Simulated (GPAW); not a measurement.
```json
{"subject": "How the form of the self-energy moves the gap of SnS (honeycomb monolayer)", "lattice_ang": [[3.6156, 0.0, 0.0], [-1.8078, 3.1312, 0.0], [0.0, 0.0, 11.4]], "atoms": [["Sn", 0.3333, 0.6667, 0.4353], ["S", 0.6667, 0.3333, 0.5647]], "method": "DFT, LDA, plane waves, PAW (and 3 further levels or steps)", "program": "GPAW 26.7.0", "settings_of_one_run": "cutoff 450 eV, GPAW PAW setups 1.2.1 data release, 9×9×1 k-mesh, nbands 219", "cost": "4 runs, 9 min in all on 4 MPI ranks of Arm Neoverse V1, shared host (the runs of this entry)", "notes": "The structure was relaxed with LDA. Limits: no spin-orbit coupling. Bands and cutoff are finite, so the gap is not at the basis limit. The miss can reach some tenths of an eV and take either sign; the mesh is an error of its own.", "results": {"one_shot_hse06": "3.111 eV", "g0w0_extrapolated_in_the_cutoff": "3.896 eV", "one_shot_pbe0": "3.798 eV", "known_limits": "not at the basis limit; no spin-orbit coupling"}}
```

[Paths, hosts, dates, memory and timing lines, banners, echoed tables and standing remarks are left out of the program output.]

[Logs are printed without paths, hosts, clocks, repeated set-up lines and the standing remarks that a program may print on its own settings, such as how far it seeks lower states.]

[Runs of the session that timed out or met a known fault of the program may be left out.]

[Hosts, paths, dates, database ids (printed as entryN), source tags and the programs' standing remarks are cut or masked in the printed files.]
